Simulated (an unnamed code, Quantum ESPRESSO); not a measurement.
# Work function of Na(100), 5 layers, one monolayer of Ti on hollow sites, part 5 of 7

How much energy does it take to lift an electron out of Na(100), 5 layers, one monolayer of Ti on hollow sites, and how far do the settings matter?

Quantum ESPRESSO 7.5; plane-wave DFT, PBE, GBRV ultrasoft pseudopotentials; geometry and cross-check by the unnamed code with PAW datasets.

So far. Step 10 (Self-consistent run: open boundaries by the effective …): The upper level is 3.351 eV against 3.351 eV from the periodic run.

### 11. Self-consistent run: PBEsol, GBRV ultrasoft

Next, another level on the same atoms.

Level of this step: plane-wave DFT, PBEsol, GBRV ultrasoft pseudopotentials (Quantum ESPRESSO 7.5).

File gbrv-pbesol.in:

```
&control
  prefix = 'gbrv-pbesol'
  outdir = './out'
  pseudo_dir = './pseudo'
  calculation = 'scf'
  tprnfor = .true.
/
&system
  ibrav = 0
  nat = 6
  ntyp = 2
  ecutwfc = 40
  ecutrho = 200
  occupations = 'smearing'
  smearing = 'mv'
  degauss = 0.02
  assume_isolated = 'esm'
  esm_bc = 'bc1'
/
&electrons
  conv_thr = 1e-07
  mixing_beta = 0.4
  electron_maxstep = 120
  mixing_mode = 'local-TF'
/
ATOMIC_SPECIES
  Na  22.9898  na_pbesol_v1.5.uspp.F.UPF
  Ti  47.8670  ti_pbesol_v1.4.uspp.F.UPF
CELL_PARAMETERS angstrom
  4.23000000000000 0.00000000000000 0.00000000000000
  0.00000000000000 4.23000000000000 0.00000000000000
  0.00000000000000 0.00000000000000 27.46000000000000
ATOMIC_POSITIONS crystal
  Na  0.000000000000 0.000000000000 -0.178321169726
  Na  0.500000000000 0.500000000000 -0.101300048126
  Na  0.000000000000 0.000000000000 -0.024278926526
  Na  0.500000000000 0.500000000000 0.055143363266
  Na  0.000000000000 0.000000000000 0.125460640738
  Ti  0.500000000000 0.500000000000 0.178321169726
K_POINTS automatic
  6 6 1 0 0 0
```

Command:

```bash
OMP_NUM_THREADS=1 mpirun -n 4 pw.x -nk 2 -in gbrv-pbesol.in > gbrv-pbesol.out
```

Output:

```text
[banner, memory and clock lines left out]
Program PWSCF v.7.5 starts
[citation notice left out]

[...]
Message from routine setup:
[...]
bravais-lattice index     =            0
     lattice parameter (alat)  =       7.9935  a.u.
     unit-cell volume          =    3315.7202 (a.u.)^3
     number of atoms/cell      =            6
     number of atomic types    =            2
     number of electrons       =        57.00
     number of Kohn-Sham states=           35
     kinetic-energy cutoff     =      40.0000  Ry
     charge density cutoff     =     200.0000  Ry
     scf convergence threshold =      1.0E-07
     mixing beta               =       0.4000
     number of iterations used =            8  local-TF  mixing
     Exchange-correlation= SLA  PW   PSX  PSC
                           (   1   4  10   8   0   0   0)

     Effective Screening Medium Method
     Boundary Conditions: Vacuum-Slab-Vacuum
     total charge in unit cell        =   0.0000
     grid points for fit at edges     =        4

[...]
PseudoPot. # 1 for Na read from file:
     ./pseudo/na_pbesol_v1.5.uspp.F.UPF
     Pseudo is Ultrasoft, Zval =  9.0
     Generated by new atomic code, or converted to UPF format
     Using radial grid of  819 points,  5 beta functions with:
                l(1) =   0
                l(2) =   0
                l(3) =   1
                l(4) =   1
                l(5) =   2
     Q(r) pseudized with  8 coefficients,  rinner =    1.250   1.250   1.250
                                                       1.250   1.250

     PseudoPot. # 2 for Ti read from file:
     ./pseudo/ti_pbesol_v1.4.uspp.F.UPF
     Pseudo is Ultrasoft + core correction, Zval = 12.0
     Generated by new atomic code, or converted to UPF format
     Using radial grid of  851 points,  6 beta functions with:
                l(1) =   0
                l(2) =   0
                l(3) =   1
                l(4) =   1
                l(5) =   2
                l(6) =   2
     Q(r) pseudized with  6 coefficients,  rinner =    1.000   1.000   1.000
                                                       1.000   1.000

     atomic species   valence    mass     pseudopotential
     Na                9.00    22.98980     Na( 1.00)
     Ti               12.00    47.86700     Ti( 1.00)

      8 Sym. Ops. (no inversion) found

[...]
number of k points=    10  Marzari-Vanderbilt smearing, width (Ry)=  0.0200
[...]
Dense  grid:   158133 G-vectors     FFT dimensions: (  36,  36, 240)

     Smooth grid:   113085 G-vectors     FFT dimensions: (  36,  36, 216)

     Initial potential from superposition of free atoms

     starting charge      55.9678, renormalised to      57.0000

     negative rho (up, down):  4.849E-03 0.000E+00
     Starting wfcs are   35 randomized atomic wfcs

     Self-consistent Calculation

     iteration #  1     ecut=    40.00 Ry     beta= 0.40
     Davidson diagonalization with overlap
     c_bands:  5 eigenvalues not converged
     c_bands:  4 eigenvalues not converged
     c_bands:  5 eigenvalues not converged
     c_bands:  3 eigenvalues not converged
     c_bands:  5 eigenvalues not converged
     ethr =  1.00E-02,  avg # of iterations = 26.0

     negative rho (up, down):  1.820E-01 0.000E+00

     total energy              =    -569.90431776 Ry
     estimated scf accuracy    <     616.44866436 Ry

     iteration #  2     ecut=    40.00 Ry     beta= 0.40
[...]
negative rho (up, down):  2.866E-01 0.000E+00

[...]
total energy              =    -585.58361994 Ry
     estimated scf accuracy    <      97.91279658 Ry

     iteration #  3     ecut=    40.00 Ry     beta= 0.40
[...]
negative rho (up, down):  2.831E-01 0.000E+00

[...]
total energy              =    -593.79379999 Ry
     estimated scf accuracy    <      25.61358161 Ry

     iteration #  4     ecut=    40.00 Ry     beta= 0.40
[...]
negative rho (up, down):  3.212E-01 0.000E+00

[...]
total energy              =    -590.29882598 Ry
     estimated scf accuracy    <      20.31304233 Ry

     iteration #  5     ecut=    40.00 Ry     beta= 0.40
[...]
c_bands:  4 eigenvalues not converged
     c_bands:  3 eigenvalues not converged
     c_bands:  4 eigenvalues not converged
     c_bands:  5 eigenvalues not converged
     c_bands:  5 eigenvalues not converged
[...]
negative rho (up, down):  1.975E-01 0.000E+00

[...]
total energy              =    -594.69143164 Ry
     estimated scf accuracy    <      20.00002365 Ry

     iteration #  6     ecut=    40.00 Ry     beta= 0.40
[...]
negative rho (up, down):  1.397E-01 0.000E+00

[...]
total energy              =    -594.35258294 Ry
     estimated scf accuracy    <      11.39549851 Ry

[...]
iteration # 57     ecut=    40.00 Ry     beta= 0.40
[...]
negative rho (up, down):  3.237E-03 0.000E+00

[...]
total energy              =    -594.62250729 Ry
     estimated scf accuracy    <       0.00000140 Ry

     iteration # 58     ecut=    40.00 Ry     beta= 0.40
[...]
negative rho (up, down):  3.250E-03 0.000E+00

[...]
total energy              =    -594.62250818 Ry
     estimated scf accuracy    <       0.00000080 Ry

     iteration # 59     ecut=    40.00 Ry     beta= 0.40
[...]
negative rho (up, down):  3.264E-03 0.000E+00

[...]
total energy              =    -594.62251139 Ry
     estimated scf accuracy    <       0.00000050 Ry

     iteration # 60     ecut=    40.00 Ry     beta= 0.40
[...]
negative rho (up, down):  3.223E-03 0.000E+00

[...]
End of self-consistent calculation

          k = 0.0000 0.0000 0.0000 ( 14013 PWs)   bands (ev):

   -60.5872 -56.2192 -55.8492 -55.8036 -55.6075 -54.8635 -37.0149 -36.9013
   -36.9013 -28.3091 -28.2938 -28.2938 -27.9399 -27.9310 -27.9310 -27.8892
   -27.8858 -27.8858 -27.6985 -27.6985 -27.6841 -26.9704 -26.9515 -26.9515
    -6.2955  -5.7837  -4.8602  -3.7433  -3.2092  -2.9099  -2.6171  -2.6170
    -2.4752  -2.3969  -1.3187

          k = 0.0000 0.1667 0.0000 ( 14118 PWs)   bands (ev):

   -60.5872 -56.2191 -55.8491 -55.8036 -55.6075 -54.8635 -37.0148 -36.9025
   -36.9012 -28.3091 -28.2950 -28.2937 -27.9400 -27.9324 -27.9307 -27.8888
   -27.8868 -27.8859 -27.6997 -27.6984 -27.6840 -26.9702 -26.9529 -26.9514
    -6.0540  -5.5436  -4.6255  -3.5563  -3.1685  -2.9058  -2.7219  -2.6084
    -2.4719  -2.1542  -1.1167

[...]
the Fermi energy is    -3.0227 ev

!    total energy              =    -594.62252187 Ry
     estimated scf accuracy    <       0.00000010 Ry
     smearing contrib. (-TS)   =      -0.00959560 Ry
     internal energy E=F+TS    =    -594.61292628 Ry

     The total energy is F=E-TS. E is the sum of the following terms:
     one-electron contribution =    4343.58215897 Ry
     hartree contribution      =   -2181.31899090 Ry
     xc contribution           =     -87.85136231 Ry
     ewald contribution        =   -2669.02473203 Ry

     convergence has been achieved in  60 iterations

     negative rho (up, down):  3.223E-03 0.000E+00

     Forces acting on atoms (cartesian axes, Ry/au):

     atom    1 type  1   force =     0.00000000    0.00000000    0.00098112
     atom    2 type  1   force =     0.00000000    0.00000000    0.00128619
     atom    3 type  1   force =     0.00000000    0.00000000   -0.00143049
     atom    4 type  1   force =     0.00000000    0.00000000    0.00102430
     atom    5 type  1   force =     0.00000000    0.00000000    0.00135544
     atom    6 type  2   force =     0.00000000    0.00000000   -0.00225347

     Total force =     0.003554     Total SCF correction =     0.001134
     SCF correction compared to forces is large: reduce conv_thr to get better values

[...]
```

This step gave:

| Quantity | Value |
| --- | --- |
| free energy | -8090.2516 eV |
| Fermi energy | -3.023 eV |
| vacuum line at the lower end of the cell, over the Fermi level | 2.657 eV |
| vacuum line at the upper end of the cell, over the Fermi level | 3.388 eV |

The potential energy, planar mean oscillates, so the rows of the table below give means over windows of 2.12 Å about each position, cut where the curve ends. Its maxima inside the range that stand out by 2 % of the span (Å: eV): -4.9: 17.5, -2.8: 17.6, -0.7: 17.7, 1.5: 17.6, 3.4: 18.1. Its minima: -5.7: 0.884, -4.1: 0.638, -1.5: 0.708, 0.7: 0.674, 2.3: 0.826, 4.9: -7.11.

Electrostatic potential energy of an electron; zero at the Fermi level. Table of potential energy, planar mean by z; means over each step:

```csv
z (Å),"potential energy, planar mean (eV)"
-12.67,2.66
-10.55,2.66
-8.43,2.62
-6.31,2.54
-4.19,7.23
-2.07,7.30
0.05,7.02
2.17,8.51
4.29,2.18
6.41,1.76
8.53,3.36
10.65,3.39
12.77,3.39
```

The upper face goes from 3.351 eV (PBE, GBRV) to 3.388 eV, a change of +0.037 eV.

### 12. Self-consistent run: LDA, PseudoDojo norm-conserving

Level of this step: plane-wave DFT, LDA, PseudoDojo norm-conserving pseudopotentials (Quantum ESPRESSO 7.5).

dojo-lda.in is the input of step 11 with these lines changed:

```diff
@@ -1,3 +1,3 @@
 &control
-  prefix = 'gbrv-pbesol'
+  prefix = 'dojo-lda'
   outdir = './out'
@@ -11,4 +11,4 @@
   ntyp = 2
-  ecutwfc = 40
-  ecutrho = 200
+  ecutwfc = 76
+  ecutrho = 304
   occupations = 'smearing'
@@ -26,4 +26,4 @@
 ATOMIC_SPECIES
-  Na  22.9898  na_pbesol_v1.5.uspp.F.UPF
-  Ti  47.8670  ti_pbesol_v1.4.uspp.F.UPF
+  Na  22.9898  Na.dojo-sr-lda-0.4.1-standard.upf
+  Ti  47.8670  Ti.dojo-sr-lda-0.4.1-standard.upf
 CELL_PARAMETERS angstrom
```

Command:

```bash
OMP_NUM_THREADS=1 mpirun -n 4 pw.x -nk 2 -in dojo-lda.in > dojo-lda.out
```

Output:

```text
[banner, memory and clock lines left out]
Program PWSCF v.7.5 starts
[citation notice left out]

[...]
Message from routine setup:
[...]
bravais-lattice index     =            0
     lattice parameter (alat)  =       7.9935  a.u.
     unit-cell volume          =    3315.7202 (a.u.)^3
     number of atoms/cell      =            6
     number of atomic types    =            2
     number of electrons       =        57.00
     number of Kohn-Sham states=           35
     kinetic-energy cutoff     =      76.0000  Ry
     charge density cutoff     =     304.0000  Ry
     scf convergence threshold =      1.0E-07
     mixing beta               =       0.4000
     number of iterations used =            8  local-TF  mixing
     Exchange-correlation= SLA  PW   NOGX NOGC
                           (   1   4   0   0   0   0   0)

     Effective Screening Medium Method
     Boundary Conditions: Vacuum-Slab-Vacuum
     total charge in unit cell        =   0.0000
     grid points for fit at edges     =        4

[...]
PseudoPot. # 1 for Na read from file:
     ./pseudo/Na.dojo-sr-lda-0.4.1-standard.upf
     Pseudo is Norm-conserving, Zval =  9.0
     Generated using ONCVPSP code by D. R. Hamann
     Using radial grid of 1968 points,  4 beta functions with:
                l(1) =   0
                l(2) =   0
                l(3) =   1
                l(4) =   1

     PseudoPot. # 2 for Ti read from file:
     ./pseudo/Ti.dojo-sr-lda-0.4.1-standard.upf
     Pseudo is Norm-conserving + core correction, Zval = 12.0
     Generated using ONCVPSP code by D. R. Hamann
     Using radial grid of 1568 points,  6 beta functions with:
                l(1) =   0
                l(2) =   0
                l(3) =   1
                l(4) =   1
                l(5) =   2
                l(6) =   2

     atomic species   valence    mass     pseudopotential
     Na                9.00    22.98980     Na( 1.00)
     Ti               12.00    47.86700     Ti( 1.00)

      8 Sym. Ops. (no inversion) found

[...]
number of k points=    10  Marzari-Vanderbilt smearing, width (Ry)=  0.0200
[...]
Dense  grid:   296715 G-vectors     FFT dimensions: (  45,  45, 288)

     Initial potential from superposition of free atoms

     starting charge      56.9710, renormalised to      57.0000

     negative rho (up, down):  1.302E-04 0.000E+00
     Starting wfcs are   35 randomized atomic wfcs

     Self-consistent Calculation

     iteration #  1     ecut=    76.00 Ry     beta= 0.40
     Davidson diagonalization with overlap
     ethr =  1.00E-02,  avg # of iterations =  5.0

     negative rho (up, down):  1.612E-07 0.000E+00

     total energy              =    -573.94102975 Ry
     estimated scf accuracy    <       5.37871037 Ry

     iteration #  2     ecut=    76.00 Ry     beta= 0.40
[...]
total energy              =    -574.25587428 Ry
     estimated scf accuracy    <       2.49020417 Ry

     iteration #  3     ecut=    76.00 Ry     beta= 0.40
[...]
negative rho (up, down):  1.288E-05 0.000E+00

[...]
total energy              =    -574.33318369 Ry
     estimated scf accuracy    <       0.05759625 Ry

     iteration #  4     ecut=    76.00 Ry     beta= 0.40
[...]
c_bands:  5 eigenvalues not converged
     c_bands:  3 eigenvalues not converged
     c_bands:  3 eigenvalues not converged
[...]
total energy              =    -574.53394069 Ry
     estimated scf accuracy    <       1.00906529 Ry

     iteration #  5     ecut=    76.00 Ry     beta= 0.40
[...]
total energy              =    -574.51682608 Ry
     estimated scf accuracy    <       1.16627904 Ry

     iteration #  6     ecut=    76.00 Ry     beta= 0.40
[...]
total energy              =    -574.51145245 Ry
     estimated scf accuracy    <       0.93247640 Ry

[...]
iteration # 35     ecut=    76.00 Ry     beta= 0.40
[...]
negative rho (up, down):  1.370E-05 0.000E+00

[...]
total energy              =    -574.47052035 Ry
     estimated scf accuracy    <       0.00000122 Ry

     iteration # 36     ecut=    76.00 Ry     beta= 0.40
[...]
negative rho (up, down):  1.387E-05 0.000E+00

[...]
total energy              =    -574.47051945 Ry
     estimated scf accuracy    <       0.00000019 Ry

     iteration # 37     ecut=    76.00 Ry     beta= 0.40
[...]
total energy              =    -574.47051871 Ry
     estimated scf accuracy    <       0.00000041 Ry

     iteration # 38     ecut=    76.00 Ry     beta= 0.40
[...]
End of self-consistent calculation

          k = 0.0000 0.0000 0.0000 ( 37079 PWs)   bands (ev):

   -60.3073 -56.0460 -55.6967 -55.6538 -55.4628 -54.7410 -36.9308 -36.8343
   -36.8343 -28.5525 -28.5365 -28.5365 -28.2057 -28.1963 -28.1963 -28.1572
   -28.1538 -28.1538 -27.9727 -27.9727 -27.9566 -27.2699 -27.2495 -27.2495
    -6.4071  -5.9001  -4.9752  -3.8485  -3.3159  -3.0264  -2.7425  -2.7425
    -2.5692  -2.5410  -1.3828

          k = 0.0000 0.1667 0.0000 ( 37060 PWs)   bands (ev):

   -60.3072 -56.0460 -55.6967 -55.6538 -55.4628 -54.7410 -36.9307 -36.8356
   -36.8342 -28.5524 -28.5377 -28.5363 -28.2057 -28.1978 -28.1960 -28.1568
   -28.1549 -28.1539 -27.9740 -27.9726 -27.9565 -27.2697 -27.2509 -27.2494
    -6.1658  -5.6599  -4.7404  -3.6616  -3.2742  -3.0274  -2.8380  -2.7339
    -2.6151  -2.2523  -1.1805

[...]
the Fermi energy is    -3.1374 ev

!    total energy              =    -574.47051776 Ry
     estimated scf accuracy    <          6.5E-09 Ry
     smearing contrib. (-TS)   =      -0.00990362 Ry
     internal energy E=F+TS    =    -574.46061413 Ry

     The total energy is F=E-TS. E is the sum of the following terms:
     one-electron contribution =    4380.04617489 Ry
     hartree contribution      =   -2202.11734452 Ry
     xc contribution           =     -83.36471248 Ry
     ewald contribution        =   -2669.02473203 Ry

     convergence has been achieved in  38 iterations

     Forces acting on atoms (cartesian axes, Ry/au):

     atom    1 type  1   force =     0.00000000    0.00000000    0.00373306
     atom    2 type  1   force =     0.00000000    0.00000000    0.00100136
     atom    3 type  1   force =     0.00000000    0.00000000   -0.00179446
     atom    4 type  1   force =     0.00000000    0.00000000    0.00228408
     atom    5 type  1   force =     0.00000000    0.00000000    0.00231548
     atom    6 type  2   force =     0.00000000    0.00000000   -0.00754248

     Total force =     0.009253     Total SCF correction =     0.000234

[...]
```

This step gave:

* free energy: -7816.0696 eV
* Fermi energy: -3.137 eV
* vacuum line at the lower end of the cell, over the Fermi level: 2.748 eV
* vacuum line at the upper end of the cell, over the Fermi level: 3.527 eV

The potential energy, planar mean oscillates, so the rows of the table below give means over windows of 2.09 Å about each position, cut where the curve ends. Its maxima inside the range that stand out by 2 % of the span (Å: eV): -3.8: 1.01, -1.7: 1.04, 0.4: 1.06, 2.6: 1.15, 4.0: -1.03. Its minima: -4.9: -2.93, -2.8: -2.75, -0.7: -2.76, 1.5: -2.81, 3.4: -2.38, 4.9: -8.93.

Electrostatic potential energy of an electron; zero at the Fermi level. Potential energy, planar mean against z; means over each step:

z (Å), potential energy, planar mean (eV) and a bar from the least value:
```
   -12.69       2.75 ###########################
   -10.60       2.75 ###########################
    -8.51       2.72 ###########################
    -6.42       1.85 #######################
    -4.33      -0.52 #############
    -2.24      -0.43 #############
    -0.15      -0.40 #############
     1.94      -0.44 #############
     4.03      -3.43 
     6.12       0.76 ##################
     8.21       3.49 ##############################
    10.30       3.53 ##############################
    12.39       3.53 ##############################
```

The upper face goes from 3.351 eV (PBE, GBRV) to 3.527 eV, a change of +0.176 eV.

(Part 5 of 7 ends here.)

[Logs are printed without paths, hosts, clocks, repeated set-up lines and the standing remarks that a program may print on its own settings, such as how far it seeks lower states.]

[Hosts, paths, dates, database ids (printed as entryN), source tags and the programs' standing remarks are cut or masked in the printed files.]

[Maps of the electrostatic potential energy from the unnamed code leave out the sawtooth potential of an applied field or a dipole correction, so their vacuum need not be flat; planar profiles and work functions include it.]
